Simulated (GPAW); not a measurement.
## V2N(OH)2 MXene monolayer: dipole along the normal against field, fitted and tested on a withheld row

System: V2N(OH)2 MXene monolayer, 2 H, 2 O, 2 V and 1 N in the cell. Cell as run: a = 3.007, b = 3.007, c = 22.409 Å, angles 90.0, 90.0, 120.0°, 7 atoms. From the study “V2N(OH)2 MXene monolayer in an electric field”.

Method: GPAW, PAW setups; layer in a repeated cell with vacuum, relaxation of atoms and in-plane cell; induced dipole against applied field (GPAW 26.7.0). Settings shared by all rows: cutoff 500 eV. One magnetic start was tried; another order may lie lower. The layer's cell and atoms come from the relaxation; spin-orbit coupling and temperature are left out.

Results; the value marked ? is withheld:

```
field (V/Å)  dipole along the normal (e·Å)
       -0.2                        -0.1120
       -0.1                        -0.0570
      -0.05                        -0.0280
          0                              ?
       0.05                         0.0280
        0.1                         0.0570
        0.2                         0.1120
        0.3                         0.1684
```

**Question.** Fit the rows given and predict the dipole along the normal at field = 0 V/Å.

**Law.** In a weak field the induced dipole is proportional to the field, so the points should lie on a straight line whose intercept is the permanent dipole. In symbols, p = c0 + c1 F, with dipole along the normal in e·Å.

**Fit.** Least squares on 7 rows: the means are 0.0428571 for F and 0.0240571 for the value; the sums about the means are Sxx = 0.182143 and Sxy = 0.102303. So c1 = Sxy/Sxx = 0.561663 and c0 = 0.0240571 − c1 × 0.0428571 = -1.4118e-5.

```
field (V/Å)  computed       fit  computed − fit
       -0.2   -0.1120  -0.11235         0.00035
       -0.1   -0.0570  -0.05618        -0.00082
      -0.05   -0.0280  -0.02810         0.00010
       0.05    0.0280   0.02807        -0.00007
        0.1    0.0570   0.05615         0.00085
        0.2    0.1120   0.11232        -0.00032
        0.3    0.1684   0.16848        -0.00008
```

The slope, 0.562 e Å²/V, is the response of the cell; times 14.40 eV Å it is a polarisability volume α of 8.09 Å³. Over the cell's area of 7.832 Å², 4πα/A = 13 Å, which in a slab model is d (1 − 1/ε).

**Prediction.** At field = 0 V/Å the law predicts -0.00001 e·Å. The computed value is 0.0002 e·Å, 0.00021 above the prediction. The row lies between fitted rows, so this is an interpolation. The miss is smaller than the rms residual of the fit, 0.00048.

Measured cost of this study's runs, whether or not they are used above (GPAW, whole script, PBE, spin-polarised, V2H2NO2, 7 atoms, k-mesh 12×12, cutoff 500 eV): 8 runs, 3 to 23 min each, on 1 thread of Intel Xeon at 2.80GHz (Skylake/Cascade Lake), shared host.

[Logs are printed without paths, hosts, clocks, repeated set-up lines and the standing remarks that a program may print on its own settings, such as how far it seeks lower states.]

[Hosts, paths, dates, database ids (printed as entryN), source tags and the programs' standing remarks are cut or masked in the printed files.]
